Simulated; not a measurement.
# Eu (Im-3m): electron–phonon coupling and resistivity, part 2 of 6

Aim: how strongly do electrons couple to phonons in Eu (Im-3m), and what resistivity does that give?

DFT PBE, scalar-relativistic, plane waves, PAW.

So far. Step 2 (Relaxation): The largest force is now zero by symmetry and the largest stress component 0.0070 GPa. The relaxed cell has a = 4.383 Å (conventional setting).

## 3. Relaxation

The relaxation is repeated from the new cell as a check.

Input file input.yaml:

```yaml
crystal:
  lattice:
    - [-2.1916865074, 2.1916865074, 2.1916865074]
    - [2.1916865074, -2.1916865074, 2.1916865074]
    - [2.1916865074, 2.1916865074, -2.1916865074]
  atoms:
    - { symbol: Eu, position: [0.0, 0.0, 0.0], spin: 7.74 }
kpoints:
  mp_grid: { grid: [10, 10, 10] }
hamiltonian:
  xc: pbe
scf:
  occupations: { method: gaussian, width: 0.1 }
output:
  forces: true
  stress: true
  eigenvalues: true
  populations: true
  write_density: true
  write_potential: true
  elf: true
  volumetric_format: npy
magnetization:
  spin_polarized: true
relax:
  adjacent_minimum: "off"
  f_tol: 0.005
  max_steps: 80
  cell: { stress_tol: 0.05 }
```

Started as:

```console
dft run input.yaml --threads 4 --pin off --max-ram 10240MiB --backend cpu --events-out ev --progress --plain --runs-dir out
```

Numbers of over 12 decimals in the logs are rounded to 6 here.

What it wrote:

```text
[the first part of the log is left out]
  E_vxc        = -201.954401  (∫ρ·V_xc dr)
  E_paw        = -6387.889442  (= ΣΔE_a)
  E_vpaw       = -222.154050  (= ΣTr[D̂ρ^β])
  E_aug_tail   = -0.000000  (compensation charges beyond the density's cutoff)
  E_ewald      = -1727.512239
  E_smearing   = -0.007847  (= −TS)
  E_closure    = 0.000000  (closes the sum)
  Σ components = -8766.472899   (vs F -8766.472899, Δ=0.00e0)
[...]
--- Stress (GPa, compression-positive) ---
       -0.007041      -0.000000      -0.000000
        0.000000      -0.007041      -0.000000
        0.000000       0.000000      -0.007041
  P = ⅓ Tr σ = -0.0070 GPa (-0.070 kbar)
--- Band table (eV; the first three rows and the last of 94) ---
[...]
--- Relaxed structure (1 steps of the walk, 1 accepted, 1 SCFs on fresh bases) ---
[...]
cell:  # Å, volume = 42.1110 Å³
    - [-2.1916865074, 2.1916865074, 2.1916865074]
    - [2.1916865074, -2.1916865074, 2.1916865074]
    - [2.1916865074, 2.1916865074, -2.1916865074]
  atoms:
    - { symbol: Eu, position: [0.0, 0.0, 0.0] }
--- Löwdin populations: 1 site ---
  site symbol       q [e]    m [muB]
     0     Eu     16.9768     7.2922
  spilling = 0.001365 (of n_electrons = 17.000000)
```

It took 3.3 s on 4 threads of Arm Neoverse V2, shared host; peak memory 0.36 GiB; 9.9 s of CPU time.

Little changed from the start: no atom moved by 0.005 Å and no cell edge by 0.1 %.

This step gave:

* pressure: -0.007041 GPa

Spin density in the ac plane of the conventional cell at fractional y = 0.000, with atoms of Eu within 0.2 Å of it.

Ten even steps from '0' (0 e/Å³) to '9' (15 e/Å³), each cell a mean:
```
73000000000015
10000000000001
00000000000000
00000000000000
00000000000000
00000000000000
00000000000000
00000000000000
00000000000000
00000000000000
00000000000000
00000000000000
41000000000003
94000000000017
```
Columns run along a (4.4 Å), rows up along c (4.4 Å), edges of the conventional cell, whose origin can differ from the input's. Atoms in or near the plane, at fractional coordinates: Eu at (0.00, 0.00).

Valence density in the ac plane of the conventional cell at fractional y = 0.000, with atoms of Eu within 0.2 Å of it. It is the smooth field of the valence electrons, not physical close to the nuclei.

Ten steps, logarithmic in the rise over the least value, from '_' (0 e/Å³) to '@' (14 e/Å³), each cell a mean:
```
@@%%**--..__________::++##@@
##**++::____________..--++##
++==--..______________::--++
::::..__________________..::
____________________________
____________________________
____________________________
____________________________
____________________________
....______________________..
==--::________________..::--
**++==::____________..--++**
%%##++--..__________::==**%%
@@%%**==..__________::++##@@
```
Columns run along a (4.4 Å), rows up along c (4.4 Å), edges of the conventional cell, whose origin can differ from the input's. Atoms in or near the plane, at fractional coordinates: Eu at (0.00, 0.00).

ELF in the ac plane of the conventional cell at fractional y = 0.000, with atoms of Eu within 0.2 Å of it. It is the smooth field of the valence electrons, not physical close to the nuclei.

Ten even steps from '0' (0.10) to '9' (0.76), each cell a mean:
```
27961135203895
99830145301699
87410255410268
32101356520013
00013555542100
22345555555432
45566555556555
34455555555543
11134555553211
11002456531001
65200356410136
99620145301489
69951145202797
06961134203892
```
Columns run along a (4.4 Å), rows up along c (4.4 Å), edges of the conventional cell, whose origin can differ from the input's. Atoms in or near the plane, at fractional coordinates: Eu at (0.00, 0.00).

The largest force is now zero by symmetry and the largest stress component 0.0070 GPa, small enough for phonons.

## 4. Lattice stability: q 2×2×2, k 6×6×6

Couplings are defined for a stable lattice alone, so phonons come first.

input.yaml, the sections that differ from step 3:

```yaml
kpoints:
  mp_grid: { grid: [6, 6, 6] }
scf:
  occupations: { method: gaussian, width: 0.15 }
output:
  eigenvalues: true
  populations: true
phonons:
  method: dfpt
  qmesh: [2, 2, 2]
  temperatures: { t_max: 1000, t_step: 50 }
  qpath:
    path:
      - [[0.0, 0.0, 0.0], [0.5, -0.5, 0.5], [0.0, 0.0, 0.5], [0.0, 0.0, 0.0], [0.25, 0.25, 0.25], [0.5, -0.5, 0.5]]
      - [[0.25, 0.25, 0.25], [0.0, 0.0, 0.5]]
    npoints: 10
# crystal, hamiltonian, magnetization: as in step 3
# relax: removed
```

What it wrote:

```text
[...]
Crystal: 1 atoms, lattice volume = 42.111 Å³
Basis set: ecut = 420 eV, 791 PW (Γ), exchange–correlation on 54×54×54 points (8 copies of the dense FFT grid, shifted against one another)
Bands: 17, of which v1, the nominal top of the filled ones, is band 9 counted from 1 (8 counted from 0)
Symmetry: 48 space group operations
[...]
k-points: 16 of 216
[...]
Starting moments: Σ|m| = 7.74 μB on 1 of 1 site
[...]
SCF 1 converged in 12 iterations: F = -8766.479393 eV  dr2 = 1.04e-11
[...]
a single point of the input's cell can leave the moments in the input for a lower state (scf.lower_state_search): this run first made a single point of its cell. This run's own SCFs start from the density of the state that the single point found, with the moments in the input. The single point stayed on the moments in the input.
[...]
Stability of the state it starts from, as read at its close in the collinear treatment: not read negative (Ritz values of 1 − χ₀K, real part plus size of imaginary part, from 0.31 to 0.52, by its mixing steps under the symmetry group of the SCF that read it); its run was given moments
[...]
SCF iter   1: F=—  HF=-8766.479393 eV  |F-HF|=—  |Δ(HF+E_count)|=         —  Δρ=1.38e-7 (↑1.38e-7 ↓1.16e-7)  dr2=1.25e-11  dr2_m=1.92e-12  M=7.382 μB ∫|m|=7.382 μB  β_m=0.65  ethr=7.53e-9  ⟨swp⟩=4.1  Hψ=4340  notcnv=0
eigensolver tolerance schedule: the retry pair's looser diagonalisation over-reported the residual by 101947.61 of it (diagonalisation noise at 0.33 of the residual, at the tolerance the schedule requests for it); recorded, not acted on — ethr = c·dr2/N_el stays at c = 1.0e-1
[...]
SCF iter   2: F=—  HF=-8766.479393 eV  |F-HF|=—  |Δ(HF+E_count)|=   1.16e-7  Δρ=2.50e-7 (↑2.50e-7 ↓8.91e-8)  dr2=3.11e-11  dr2_m=3.79e-12  M=7.382 μB ∫|m|=7.382 μB  β_m=0.42  ethr=1.00e-12  ⟨swp⟩=3.0  Hψ=993  notcnv=0
[...]
SCF iter   4: F=-8766.479393 eV  HF=-8766.479393 eV  |F-HF|=0.00e0  |Δ(HF+E_count)|=  5.46e-12  Δρ=4.62e-8 (↑4.62e-8 ↓1.70e-8)  dr2=5.97e-13  dr2_m=1.64e-13  M=7.382 μB ∫|m|=7.382 μB  ethr=1.00e-12  ⟨swp⟩=5.0  Hψ=2251  notcnv=0
SCF 2 converged in 4 iterations: F = -8766.479393 eV  dr2 = 5.97e-13
NSCF: frozen V_eff on 16 k-points
[...]
DFPT response loops at q = (0, 0, 0) (fractional): preconditioner auto → Kerker (q_TF=auto, 2.345 Å⁻¹) (partly filled bands, converged f_vac=0.000); β = 1.00, the filter's whole step (`scf.mixing.beta` (0.30) is not read by the response loops under this deck's `scf.mixing.preconditioner`; to damp them name `kerker` or `kerker_dos`, under which they read `scf.mixing.beta`, and type it under 1.00, their step now; both keys bind the ground state too); Anderson in place of MSR1
[...]
SCF converged after 4 iterations
Magnetization: 7.3821 μB (12.1911 up, 4.8089 down)
Absolute magnetization: 7.3821 μB (∫|ρ↑−ρ↓|, with the PAW one-centre terms)
[...]
Per-site moments (μB) at R_I (Å): [(7.073566, 1.565896)]
Free energy (F): -8766.479393 eV
[...]
Internal energy: -8766.460247 eV  (E = F + TS)
E sigma→0 (E₀):  -8766.469820 eV
Entropy (-TS):   -0.019146 eV (-19.146 meV/atom)
Fermi energy:    9.166906 eV
[...]
--- Band table (eV; the first three rows and the last of 32) ---
  k-point 0 ↑: bands = [... 5 lower, 8.5815, 8.5815, 8.5815, 8.7415, 8.7415, 8.7415, 8.7830, 10.9505, ... 4 higher]
  k-point 1 ↑: bands = [... 5 lower, 8.5758, 8.5889, 8.6028, 8.7075, 8.7103, 8.7288, 8.7572, 10.5448, ... 4 higher]
  k-point 2 ↑: bands = [... 5 lower, 8.5845, 8.5861, 8.6397, 8.6698, 8.6763, 8.7293, 8.7568, 9.8657, ... 4 higher]
  k-point 15 ↓: bands = [... 5 lower, 8.8584, 13.0100, 13.0100, 13.0100, 13.1664, 13.5311, 13.5311, 13.5311, ... 4 higher]
--- Phonons (Γ-DFPT): 1 representative perturbation + reference (Σ response iterations 4) ---
  ASR residual: 2.095e-5 → 0.000e0 eV/Å²; symmetrization residual: 1.304e-11 eV/Å²
  ASR residual per site (eV/Å²): 2.09e-5
  Γ frequencies (cm⁻¹): 0.00 0.00 0.00
--- Phonons (arbitrary-q DFPT): 3 irreducible q on the 2×2×2 mesh ---
  q = [0.0000, 0.0000, 0.0000] (star 1, of the zone-centre solve; hermiticity 1.79e-8, symmetrization 6.22e-7): -0.00 -0.00 -0.00
  q = [0.0000, 0.0000, -0.5000] (star 6, 2 solved perturbations in 114 linear systems a pass and spin channel, the states on 68 of 216 k-point pairs; hermiticity 1.17e-12, symmetrization 5.40e-13): 14.25 59.43 78.14
  q = [-0.5000, -0.5000, -0.5000] (star 1, 1 solved perturbation in 28 linear systems a pass and spin channel, the states on 30 of 216 k-point pairs; hermiticity 1.20e-13, symmetrization 2.09e-12): 82.75 82.75 82.75
  sum rule: each row above includes the acoustic sum rule's correction from the zone centre's row sums; it moved no ω² by more than (0.19 cm⁻¹)²
  mesh force constants: q→R imaginary residual 0.00e0; ASR residual 2.095e-5 → 0.000e0 eV/Å²; symmetrization residual 1.110e-15 eV/Å²
  interpolated dispersion: 62 rows × 3 modes
  density of states and harmonic sums: on the 20×20×20 q-mesh, interpolated from the force constants of a 2×2×2 supercell (no non-analytic term)
  largest difference from the sums on the solved wave vectors: F 6.04e-2 eV, S 9.27e-5 and C_V 3.23e-5 eV/K
  zero-point energy: 0.010110 eV/cell   skipped modes (ω ≤ 0): 3   left out of the sums: 1.25e-4 of the cell's modes: C_V's classical limit lies that fraction below 3 k_B per atom; for a crystal, a wire or a layer, F and S can be off by more, and a phonons.interpolated_qmesh denser along its periods is the remedy for the sampling
--- Löwdin populations: 1 site ---
  site symbol       q [e]    m [muB]
     0     Eu     16.9764     7.3713
  spilling = 0.001390 (of n_electrons = 17.000000)
```

The job ended after 7 s (4 threads; peak memory 0.77 GiB).

Numbers from this step:

| Quantity | Value |
| --- | --- |
| magnetization | 7.382 μB |
| absolute magnetization | 7.382 μB |
| site moments | 7.074 μB |
| zero point energy | 0.01011 eV/cell |
| share of imaginary modes in the plain interpolation between solved wavevectors | 0 |
| highest frequency, solved or plainly interpolated | 82.8 cm⁻¹ |
| Debye temperature (second moment) | 107 K |

Solved on the 2×2×2 mesh alone; all other wavevectors are interpolated. The phonon branches at the labelled points (cm⁻¹):

| point | branch 1 | branch 2 | branch 3 |
| --- | --- | --- | --- |
| Γ | 0 | 0 | 0 |
| halfway | 56 | 59 | 59 |
| H | 83 | 83 | 83 |
| halfway | 59 | 72 | 80 |
| N | 14 | 59 | 78 |
| halfway | 10 | 42 | 55 |
| Γ | 0 | 0 | 0 |
| halfway | 33 | 33 | 65 |
| P | 57 | 57 | 57 |
| halfway | 49 | 75 | 75 |
| H | 83 | 83 | 83 |
| jump to P | 57 | 57 | 57 |
| halfway | 33 | 58 | 73 |
| N | 14 | 59 | 78 |

The phonon branches as a text plot (rows in cm⁻¹):

```
     81 |          ********                            ****
     78 |         *   **   ****                       * *      **
     74 |        *     **      *                     *        *
     71 |        *       *      *           ***     *        *
     67 |       *       * *                        *   *    *
     64 |       *                          *   *  *
     60 |     **         * ****                  *    *    *   **
     57 |     **               * *        *     *          ****
     53 |                       *              *           *
     50 |    *            *                          *
     47 |    *                    *      *    *  *
     43 |                        *           *              *
     40 |   *                               *     ***        *
     36 |   *                     **
     33 |                               *  *
     29 |                  *                                  *
     26 |  *                       *      *
     22 |  *                        *
     19 |                   *       *    *                     *
     16 |                    **        *                        *
     12 | *                    **    *  *
      9 |                        **  *
      5 |                          **  *
      2 |*                           **
         Γ           H       N        Γ         P        H|P    N
```

Lowest modes at the softest wavevector of the mesh. Modes at q = (0.500, 0.000, 0.000):

| mode | frequency (cm⁻¹) |
| --- | --- |
| 1 | 14.2 |
| 2 | 59.4 |
| 3 | 78.1 |

Displacements in mode 1 (14.2 cm⁻¹), the largest set to 1, in the home cell:
```
Eu1  0.00  1.00 -1.00
```

Displacements in mode 3 (78.1 cm⁻¹), the largest set to 1, in the home cell:
```
Eu1 0.00 1.00 1.00
```

Among the solved wavevectors the lowest mode, translations apart, is 14.2 cm⁻¹, so these are real on this k mesh.

(Continued in part 3 of 6.)

[Logs are printed without paths, hosts, clocks, repeated set-up lines and the standing remarks that a program may print on its own settings, such as how far it seeks lower states.]

[Hosts, paths, dates, database ids (printed as entryN), source tags and the programs' standing remarks are cut or masked in the printed files.]
